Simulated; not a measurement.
# The honeycomb ZnO bilayer (AB) under a gate, part 3 of 4

Aim: charge, voltage and capacitance of the honeycomb ZnO bilayer (AB) in a field-effect set-up.

Plane-wave DFT, PBE-D3(BJ), built-in PAW.

So far. Step 7 (Gated layer, added electrons 10×10¹³ per cm², start …): Against the uncharged case this takes +8.07 V.

## 8. Gated layer, added electrons -1×10¹³ per cm², start atoms

File input.yaml:

```yaml
crystal:
  lattice:
    - [3.2891748326, 0.0, 0.0]
    - [-1.6445874163, 2.8485089625, 0.0]
    - [0.0, 0.0, 35.5883802729]
  atoms:
    - { symbol: O, position: [0.6666666667, 0.3333333333, 0.4622295219] }
    - { symbol: Zn, position: [0.3333333333, 0.6666666667, 0.463419883] }
    - { symbol: O, position: [0.0, 0.0, 0.5377704781] }
    - { symbol: Zn, position: [0.6666666667, 0.3333333333, 0.5357455239] }
  periodic: [true, true, false]
  symmetry: { detect: true }
total_charge: 0.009369
kpoints:
  mp_grid: { grid: [84, 84, 1] }
hamiltonian:
  xc: pbe
  dispersion: d3bj
scf:
  occupations: { method: fermi_dirac, width: 0.02585 }
  convergence: { dr2_threshold: 1.0e-10 }
output:
  forces: true
  eigenvalues: true
  write_potential: true
  write_density: true
  volumetric_format: npy
external_charges:
  - { charge: 0, barrier: 10, axis: 3, height: 22.638, sigma: 0.25 }
  - { charge: -0.009369, axis: 3, height: 24.138, sigma: 0.5 }
```

Launch:

```
> dft run input.yaml --threads 8 --pin off --max-ram 16384MiB --backend cpu --events-out ev --progress --plain --runs-dir out
```

Numbers of over 12 decimals in the logs are rounded to 6 here.

Log:

```text
[...]
Crystal: 4 atoms, lattice volume = 333.436 Å³
Basis set: ecut = 420 eV, 6635 PW (Γ), exchange–correlation on 48×48×480 points (8 copies of the dense FFT grid, shifted against one another)
Bands: 22, of which v1, the nominal top of the filled ones, is band 18 counted from 1 (17 counted from 0)
Symmetry: 6 space group operations
[...]
k-points: 631 of 7056 (time reversal used)
[...]
--- Band table (eV; the first three rows and the last of 631) ---
  k-point 0: bands = [... 14 lower, -6.0874, -6.0874, -5.4783, -5.4783, -4.4428, -2.5936, -0.9194, -0.3957]
  k-point 1: bands = [... 14 lower, -6.0953, -6.0898, -5.4880, -5.4807, -4.4306, -2.5882, -0.9167, -0.3932]
  k-point 2: bands = [... 14 lower, -6.1188, -6.0973, -5.5162, -5.4879, -4.3954, -2.5722, -0.9084, -0.3857]
  k-point 630: bands = [... 14 lower, -9.1357, -8.9390, -6.8316, -6.1864, 0.4928, 1.2368, 1.9403, 2.1035]
[key lines of the parts left out:]
SCF converged after 15 iterations
Free energy (F): -7773.384128 eV
Fermi energy:    -5.477184 eV
```

The job ended after 2.1 min (8 threads of Arm Neoverse V1, shared host; peak memory 3.6 GiB).

Against the uncharged case this takes -1.26 V.

## 9. Gated layer, added electrons -3×10¹³ per cm², start atoms

Edit input.yaml of step 8 so:

```diff
@@ -12,3 +12,3 @@
   symmetry: { detect: true }
-total_charge: 0.009369
+total_charge: 0.028108
 kpoints:
@@ -29,2 +29,2 @@
   - { charge: 0, barrier: 10, axis: 3, height: 22.638, sigma: 0.25 }
-  - { charge: -0.009369, axis: 3, height: 24.138, sigma: 0.5 }
+  - { charge: -0.028108, axis: 3, height: 24.138, sigma: 0.5 }
```

Log:

```text
[...]
Crystal: 4 atoms, lattice volume = 333.436 Å³
Basis set: ecut = 420 eV, 6635 PW (Γ), exchange–correlation on 48×48×480 points (8 copies of the dense FFT grid, shifted against one another)
Bands: 22, of which v1, the nominal top of the filled ones, is band 18 counted from 1 (17 counted from 0)
Symmetry: 6 space group operations
[...]
k-points: 631 of 7056 (time reversal used)
[...]
--- Band table (eV; the first three rows and the last of 631) ---
  k-point 0: bands = [... 14 lower, -6.8148, -6.8148, -6.2237, -6.2237, -5.1508, -3.2767, -1.6367, -1.1172]
  k-point 1: bands = [... 14 lower, -6.8226, -6.8172, -6.2332, -6.2261, -5.1389, -3.2713, -1.6339, -1.1146]
  k-point 2: bands = [... 14 lower, -6.8460, -6.8247, -6.2608, -6.2333, -5.1044, -3.2553, -1.6254, -1.1070]
  k-point 630: bands = [... 14 lower, -9.8639, -9.6710, -7.5583, -6.9049, -0.2384, 0.5094, 1.2477, 1.4734]
[key lines of the parts left out:]
SCF converged after 22 iterations
Free energy (F): -7773.255539 eV
Fermi energy:    -6.271337 eV
```

The job ended after 2.9 min (8 threads; peak memory 3.5 GiB).

Against the uncharged case this takes -2.78 V.

## 10. Gated layer, added electrons -6×10¹³ per cm²

input.yaml, the sections that differ from step 9:

```yaml
total_charge: 0.056215
kpoints:
  mp_grid: { grid: [84, 84, 1] }
  band_path:
    path: [[0, 0, 0], [0.5, 0, 0], [0.33333333, 0.33333333, 0], [0, 0, 0]]
    npoints: 16
output:
  forces: true
  eigenvalues: true
  dos: { projected: true, e_range: [-3, 3], de: 0.01 }
  write_potential: true
  write_density: true
  volumetric_format: npy
  elf: true
external_charges:
  - { charge: 0, barrier: 10, axis: 3, height: 22.638, sigma: 0.25 }
  - { charge: -0.056215, axis: 3, height: 24.138, sigma: 0.5 }
# crystal, hamiltonian, scf: as in step 9
```

Log:

```text
[...]
Crystal: 4 atoms, lattice volume = 333.436 Å³
Basis set: ecut = 420 eV, 6635 PW (Γ), exchange–correlation on 48×48×480 points (8 copies of the dense FFT grid, shifted against one another)
Bands: 22, of which v1, the nominal top of the filled ones, is band 18 counted from 1 (17 counted from 0)
Symmetry: 6 space group operations
[...]
k-points: 631 of 7056 (time reversal used)
[...]
--- Band table (eV; the first three rows and the last of 631) ---
  k-point 0: bands = [... 14 lower, -7.9165, -7.9165, -7.3507, -7.3507, -6.2260, -4.3180, -2.7265, -2.2122]
  k-point 1: bands = [... 14 lower, -7.9242, -7.9189, -7.3599, -7.3531, -6.2145, -4.3126, -2.7236, -2.2096]
  k-point 2: bands = [... 14 lower, -7.9474, -7.9264, -7.3867, -7.3603, -6.1808, -4.2966, -2.7149, -2.2019]
  k-point 630: bands = [... 14 lower, -10.9649, -10.7784, -8.6587, -7.9918, -1.3455, -0.5924, 0.1527, 0.5585]
[key lines of the parts left out:]
SCF converged after 21 iterations
Free energy (F): -7773.012881 eV
Fermi energy:    -7.450953 eV
```

It took 2.6 min on 8 threads; peak memory 3.6 GiB; 21 min of CPU time.

The density of states has structure finer than the step of the table below, so its rows give means over 0.2 eV, whole bins alone (the curve runs from -3 to 2 eV). Peaks (eV: height): -2.74: 5.48, -1.87: 5.39, -1.76: 7.63, -1.61: 8.01, -1.42: 6.30, -1.01: 7.48, -0.68: 9.97.

Density of states against energy, zero at the Fermi level; means over each step:

| energy (eV) | density of states (states/eV a cell) |
| --- | --- |
| -2.8 | 3.54 |
| -2.6 | 2.27 |
| -2.4 | 2.16 |
| -2.2 | 2.03 |
| -2.0 | 2.03 |
| -1.8 | 4.47 |
| -1.6 | 4.61 |
| -1.4 | 4.81 |
| -1.2 | 2.62 |
| -1.0 | 3.35 |
| -0.8 | 4.55 |
| -0.6 | 5.13 |
| -0.4 | 0.804 |
| -0.2 | 0.633 |
| 0.0 | 0.563 |
| 0.2 | 0.0112 |
| 0.4 | 0 |
| 0.6 | 0 |
| 0.8 | 0 |
| 1.0 | 0 |
| 1.2 | 0.0334 |
| 1.4 | 0.110 |
| 1.6 | 0.134 |
| 1.8 | 0.158 |

Against the uncharged case this takes -5.07 V.

## 11. Gated layer, added electrons -10×10¹³ per cm²

Edit input.yaml of step 10 so:

```diff
@@ -12,3 +12,3 @@
   symmetry: { detect: true }
-total_charge: 0.056215
+total_charge: 0.093692
 kpoints:
@@ -34,2 +34,2 @@
   - { charge: 0, barrier: 10, axis: 3, height: 22.638, sigma: 0.25 }
-  - { charge: -0.056215, axis: 3, height: 24.138, sigma: 0.5 }
+  - { charge: -0.093692, axis: 3, height: 24.138, sigma: 0.5 }
```

Log:

```text
[...]
Crystal: 4 atoms, lattice volume = 333.436 Å³
Basis set: ecut = 420 eV, 6635 PW (Γ), exchange–correlation on 48×48×480 points (8 copies of the dense FFT grid, shifted against one another)
Bands: 22, of which v1, the nominal top of the filled ones, is band 18 counted from 1 (17 counted from 0)
Symmetry: 6 space group operations
[...]
k-points: 631 of 7056 (time reversal used)
[...]
--- Band table (eV; the first three rows and the last of 631) ---
  k-point 0: bands = [... 14 lower, -9.4030, -9.4030, -8.8677, -8.8677, -7.6808, -5.7323, -4.1996, -3.6924]
  k-point 1: bands = [... 14 lower, -9.4107, -9.4055, -8.8766, -8.8701, -7.6696, -5.7269, -4.1966, -3.6898]
  k-point 2: bands = [... 14 lower, -9.4335, -9.4130, -8.9024, -8.8772, -7.6370, -5.7110, -4.1877, -3.6819]
  k-point 630: bands = [... 14 lower, -12.4473, -12.2700, -10.1431, -9.4561, -2.8384, -2.0790, -1.3399, -0.6709]
[key lines of the parts left out:]
SCF converged after 21 iterations
Free energy (F): -7772.595861 eV
Fermi energy:    -9.031152 eV
```

Run time: 2.7 min. Hardware: 8 threads; peak memory 3.6 GiB.

Against the uncharged case this takes -8.13 V.

## 12. The series together

This step: plane-wave DFT, PBE-D3(BJ), built-in PAW; charging by gates.

The potential behind each gate is read from every run and counted from the uncharged case.

Voltage on the gate against the layer's Fermi level, from the uncharged case. Gate voltage against added electrons:

```
added electrons (10¹³ per cm²)  gate voltage (V)
                        -10.00             -8.13
                         -6.00             -5.07
                         -3.00             -2.78
                         -1.00             -1.26
                          0.00                 0
                          1.00              1.32
                          3.00              2.95
                          6.00              5.26
                         10.00              8.07
```

Charge step over voltage step between neighbouring densities. Total capacitance against added electrons:

```
added electrons (10¹³ per cm²)  total capacitance (µF/cm²)
                         -8.00                        2.09
                         -4.50                        2.11
                         -2.00                        2.11
                         -0.50                        1.27
                          0.50                        1.21
                          2.00                        1.97
                          4.50                        2.08
                          8.00                        2.28
```

Work function of the face away from the gate. The work function of the far face by added electrons:

```
added electrons (1e13 /cm²)  work function of the far face (eV)
                     -10.00                                4.99
                      -6.00                                4.90
                      -3.00                                4.82
                      -1.00                                4.75
                       0.00                                4.21
                       1.00                                3.68
                       3.00                                3.60
                       6.00                                3.53
                      10.00                                3.46
```

By hand: 10¹³ electrons per cm² are 0.001 e/Å², which by Gauss's law end a field of 0.181 V/Å. At 10×10¹³ holes per cm² the field towards a gate is 1.810 V/Å, which over the 5 Å from the outer atoms would drop 9.05 V; the run needs 8.13 V.

## 13. A changed input

This step: plane-wave DFT, PBE-D3(BJ), built-in PAW.

A run with a changed input: it repeats the earlier run at 1 × 10¹³ added electrons per cm² with kpoints.mp_grid.grid from [84, 84, 1] to [12, 12, 1].

input.yaml, the sections that differ from step 11:

```yaml
total_charge: -0.009369
kpoints:
  mp_grid: { grid: [12, 12, 1] }
output:
  forces: true
  eigenvalues: true
  write_potential: true
  write_density: true
  volumetric_format: npy
external_charges:
  - { charge: 0, barrier: 10, axis: 3, height: 22.638, sigma: 0.25 }
  - { charge: 0.009369, axis: 3, height: 24.138, sigma: 0.5 }
# crystal, hamiltonian, scf: as in step 11
```

Log:

```text
[...]
Crystal: 4 atoms, lattice volume = 333.436 Å³
Basis set: ecut = 420 eV, 6635 PW (Γ), exchange–correlation on 48×48×480 points (8 copies of the dense FFT grid, shifted against one another)
Bands: 23, of which v1, the nominal top of the filled ones, is band 18 counted from 1 (17 counted from 0)
Symmetry: 6 space group operations
[...]
k-points: 19 of 144 (time reversal used)
[...]
SCF iter   1: F=—  HF=-7777.340237 eV  |F-HF|=—  |Δ(HF+E_count)|=         —  Δρ=5.98e-2  dr2=1.37e1  ethr=3.10e-3  ⟨swp⟩=15.0  Hψ=3804  notcnv=0
[...]
SCF iter  15: F=-7773.476940 eV  HF=-7773.476940 eV  |F-HF|=8.73e-11  |Δ(HF+E_count)|=  3.73e-10  Δρ=1.82e-8  dr2=1.01e-12  ethr=1.00e-12  ⟨swp⟩=8.7  Hψ=3064  notcnv=0
SCF 1 converged in 15 iterations: F = -7773.476940 eV  dr2 = 1.01e-12
[...]
SCF converged after 15 iterations
[...]
Free energy (F): -7773.476940 eV
[...]
Internal energy: -7773.476714 eV  (E = F + TS)
E sigma→0 (E₀):  -7773.476827 eV
Entropy (-TS):   -0.000227 eV (-0.057 meV/atom)
Fermi energy:    -3.731993 eV
[...]
--- Forces (eV/Å), atoms and charges each counted from 1 ---
  atom   1  O      0.00000000     0.00000000     0.02474681
  atom   2  Zn    -0.00000000    -0.00000000    -0.01782949
  atom   3  O      0.00000000     0.00000000     0.04686917
  atom   4  Zn     0.00000000    -0.00000000    -0.05719352
  external charge   1     0.00000000     0.00000000     0.00425433
  external charge   2     0.00000000     0.00000000    -0.00084708
  max |Σ_I F_I| component, the external charges' with the atoms': 2.19e-7 eV/Å
--- Band table (eV; the first three rows and the last of 19) ---
  k-point 0: bands = [... 14 lower, -5.3499, -5.3499, -4.7936, -4.7936, -3.7508, -1.9368, -0.1955, 0.3466, ... 1 higher]
  k-point 1: bands = [... 14 lower, -5.6885, -5.4692, -5.1500, -4.9090, -3.2962, -1.6986, -0.0674, 0.4648, ... 1 higher]
  k-point 2: bands = [... 14 lower, -6.2465, -5.7943, -5.7632, -5.2237, -2.4816, -1.1595, 0.2829, 0.8013, ... 1 higher]
  k-point 18: bands = [... 14 lower, -8.4548, -8.2421, -6.1031, -5.5193, 1.2125, 1.9788, 2.5329, 2.7481, ... 1 higher]
```

Run time: 4.4 s. Hardware: 8 threads; peak memory 0.8 GiB.

```
                                                                                quantity  this run  earlier run  difference
potential beyond the upper barrier and gate, less the barrier, from the Fermi level (eV)     3.701        3.616       0.085
```

It moves by +0.085 eV.

The change shows in the results, which are not taken further.

## 14. The same run with other settings

Another changed input: it repeats the earlier run at 1 × 10¹³ added electrons per cm² with kpoints.mp_grid.grid from [84, 84, 1] to [18, 18, 1].

Edit input.yaml of step 13 so:

```diff
@@ -14,3 +14,3 @@
 kpoints:
-  mp_grid: { grid: [12, 12, 1] }
+  mp_grid: { grid: [18, 18, 1] }
 hamiltonian:
```

Log:

```text
[...]
Crystal: 4 atoms, lattice volume = 333.436 Å³
Basis set: ecut = 420 eV, 6635 PW (Γ), exchange–correlation on 48×48×480 points (8 copies of the dense FFT grid, shifted against one another)
Bands: 23, of which v1, the nominal top of the filled ones, is band 18 counted from 1 (17 counted from 0)
Symmetry: 6 space group operations
[...]
k-points: 37 of 324 (time reversal used)
[...]
SCF iter   1: F=—  HF=-7777.339978 eV  |F-HF|=—  |Δ(HF+E_count)|=         —  Δρ=5.98e-2  dr2=1.37e1  ethr=3.10e-3  ⟨swp⟩=15.3  Hψ=7350  notcnv=0
[...]
SCF iter  15: F=-7773.476358 eV  HF=-7773.476358 eV  |F-HF|=1.17e-10  |Δ(HF+E_count)|=  1.50e-10  Δρ=7.27e-8  dr2=1.59e-11  ethr=1.00e-12  ⟨swp⟩=9.3  Hψ=6161  notcnv=0
SCF 1 converged in 15 iterations: F = -7773.476358 eV  dr2 = 1.59e-11
[...]
SCF converged after 15 iterations
[...]
Free energy (F): -7773.476358 eV
[...]
Internal energy: -7773.476074 eV  (E = F + TS)
E sigma→0 (E₀):  -7773.476216 eV
Entropy (-TS):   -0.000284 eV (-0.071 meV/atom)
Fermi energy:    -3.580787 eV
[...]
--- Forces (eV/Å), atoms and charges each counted from 1 ---
  atom   1  O      0.00000000     0.00000000     0.02483168
  atom   2  Zn     0.00000000    -0.00000000    -0.01790917
  atom   3  O      0.00000000     0.00000000     0.04721230
  atom   4  Zn     0.00000000    -0.00000000    -0.05754287
  external charge   1     0.00000000     0.00000000     0.00425411
  external charge   2     0.00000000     0.00000000    -0.00084708
  max |Σ_I F_I| component, the external charges' with the atoms': 1.03e-6 eV/Å
--- Band table (eV; the first three rows and the last of 37) ---
  k-point 0: bands = [... 14 lower, -5.3495, -5.3495, -4.7937, -4.7937, -3.7507, -1.9367, -0.1956, 0.3470, ... 1 higher]
  k-point 1: bands = [... 14 lower, -5.5128, -5.4033, -4.9752, -4.8457, -3.5199, -1.8254, -0.1381, 0.3999, ... 1 higher]
  k-point 2: bands = [... 14 lower, -5.8924, -5.5576, -5.3503, -4.9950, -3.0409, -1.5388, 0.0288, 0.5550, ... 1 higher]
  k-point 36: bands = [... 14 lower, -8.4548, -8.2421, -6.1028, -5.5193, 1.2126, 1.9791, 2.5327, 2.7481, ... 1 higher]
```

The job ended after 9.1 s (8 threads; peak memory 0.84 GiB; 70 s of CPU time).

```
                                                                                quantity  this run  earlier run  difference
potential beyond the upper barrier and gate, less the barrier, from the Fermi level (eV)     3.550        3.616      -0.067
```

It moves by -0.0666 eV.

The change shows in the results, which are not taken further.

## 15. Varying the input

Another changed input: it repeats the earlier run at 1 × 10¹³ added electrons per cm² with kpoints.mp_grid.grid from [84, 84, 1] to [30, 30, 1].

Edit input.yaml of step 14 so:

```diff
@@ -14,3 +14,3 @@
 kpoints:
-  mp_grid: { grid: [18, 18, 1] }
+  mp_grid: { grid: [30, 30, 1] }
 hamiltonian:
```

Log:

```text
[...]
Crystal: 4 atoms, lattice volume = 333.436 Å³
Basis set: ecut = 420 eV, 6635 PW (Γ), exchange–correlation on 48×48×480 points (8 copies of the dense FFT grid, shifted against one another)
Bands: 23, of which v1, the nominal top of the filled ones, is band 18 counted from 1 (17 counted from 0)
Symmetry: 6 space group operations
[...]
k-points: 91 of 900 (time reversal used)
[...]
SCF iter   1: F=—  HF=-7777.340158 eV  |F-HF|=—  |Δ(HF+E_count)|=         —  Δρ=5.98e-2  dr2=1.37e1  ethr=3.10e-3  ⟨swp⟩=15.4  Hψ=18200  notcnv=0
[...]
SCF iter  14: F=-7773.476388 eV  HF=-7773.476388 eV  |F-HF|=1.10e-10  |Δ(HF+E_count)|=  4.27e-10  Δρ=5.46e-8  dr2=9.30e-12  ethr=1.00e-12  ⟨swp⟩=8.6  Hψ=15479  notcnv=0
SCF 1 converged in 14 iterations: F = -7773.476388 eV  dr2 = 9.30e-12
[...]
SCF converged after 14 iterations
[...]
Free energy (F): -7773.476388 eV
[...]
Internal energy: -7773.476136 eV  (E = F + TS)
E sigma→0 (E₀):  -7773.476262 eV
Entropy (-TS):   -0.000252 eV (-0.063 meV/atom)
Fermi energy:    -3.655400 eV
[...]
--- Forces (eV/Å), atoms and charges each counted from 1 ---
  atom   1  O      0.00000000     0.00000000     0.02477124
  atom   2  Zn    -0.00000000    -0.00000000    -0.01785795
  atom   3  O      0.00000000     0.00000000     0.04717680
  atom   4  Zn    -0.00000000     0.00000000    -0.05749629
  external charge   1     0.00000000     0.00000000     0.00425373
  external charge   2     0.00000000     0.00000000    -0.00084708
  max |Σ_I F_I| component, the external charges' with the atoms': 4.47e-7 eV/Å
--- Band table (eV; the first three rows and the last of 91) ---
  k-point 0: bands = [... 14 lower, -5.3495, -5.3495, -4.7935, -4.7935, -3.7507, -1.9367, -0.1957, 0.3466, ... 1 higher]
  k-point 1: bands = [... 14 lower, -5.4111, -5.3690, -4.8659, -4.8124, -3.6592, -1.8954, -0.1749, 0.3657, ... 1 higher]
  k-point 2: bands = [... 14 lower, -5.5778, -5.4265, -5.0410, -4.8680, -3.4354, -1.7792, -0.1132, 0.4225, ... 1 higher]
  k-point 90: bands = [... 14 lower, -8.4547, -8.2420, -6.1028, -5.5192, 1.2126, 1.9791, 2.5328, 2.7482, ... 1 higher]
```

The job ended after 19 s (8 threads; peak memory 1.1 GiB; 2.5 min of CPU time).

| quantity | this run | earlier run | difference |
| --- | --- | --- | --- |
| potential beyond the upper barrier and gate, less the barrier, from the Fermi level (eV) | 3.624 | 3.616 | 0.0081 |

Nothing in the table moves by 0.01 in its unit. The run took 14 SCF cycles against 15.

The change did no harm here.

(Continued in part 4 of 4.)

[Logs are printed without paths, hosts, clocks, repeated set-up lines and the standing remarks that a program may print on its own settings, such as how far it seeks lower states.]

[Hosts, paths, dates, database ids (printed as entryN), source tags and the programs' standing remarks are cut or masked in the printed files.]

[Maps of the electrostatic potential energy from the program leave out the sawtooth potential of an applied field or a dipole correction, so their vacuum need not be flat; planar profiles and work functions include it.]
